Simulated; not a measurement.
Records of electronic-structure calculations.

```cif
data_p
_symmetry_space_group_name_H-M 'P 1'
_symmetry_Int_Tables_number 1
_cell_length_a 3.2504
_cell_length_b 3.2504
_cell_length_c 24.4126
_cell_angle_alpha 90.000
_cell_angle_beta 90.000
_cell_angle_gamma 120.000
_cell_volume 223.37
loop_
_atom_site_label
_atom_site_type_symbol
_atom_site_fract_x
_atom_site_fract_y
_atom_site_fract_z
_atom_site_occupancy
P1 P 0.66667 0.33333 0.36866 1
P2 P 0.33333 0.66667 0.41971 1
P3 P 0.33333 0.66667 0.58029 1
P4 P 0.66667 0.33333 0.63134 1
_calc_subject 'Blue phosphorene bilayer (AA') in a perpendicular field'
_calc_method 'plane-wave DFT, PBE-D3(BJ), built-in PAW (and 1 further level or step)'
_calc_program 'unnamed code'
_calc_settings_of_one_run 'cutoff 420 eV, 18×18×1 k-mesh, smearing width 0.02585 eV, 2 layers, stack blue phosphorene bilayer (AA'), PAW set soft 2'
_calc_cost '6 runs, 2.7 min in all on 2 threads of Arm Neoverse N1, shared host (the runs of this entry)'
_calc_notes 'The program’s warnings: xc potential rough in thin density. Semilocal functionals give gaps that are too small, and excitons are not included.'
_calc_gap_without_field '1.49 eV'
_calc_ionisation_energy_upper_face '5.86 eV'
_calc_electron_affinity_upper_face '4.38 eV'
_calc_equivalent_conductor_thickness_atoms_held '7.56 Å'
```

[Logs are printed without paths, hosts, clocks, repeated set-up lines and the standing remarks that a program may print on its own settings, such as how far it seeks lower states.]

[Hosts, paths, dates, database ids (printed as entryN), source tags and the programs' standing remarks are cut or masked in the printed files.]

[Maps of the electrostatic potential energy from the program leave out the sawtooth potential of an applied field or a dipole correction, so their vacuum need not be flat; planar profiles and work functions include it.]
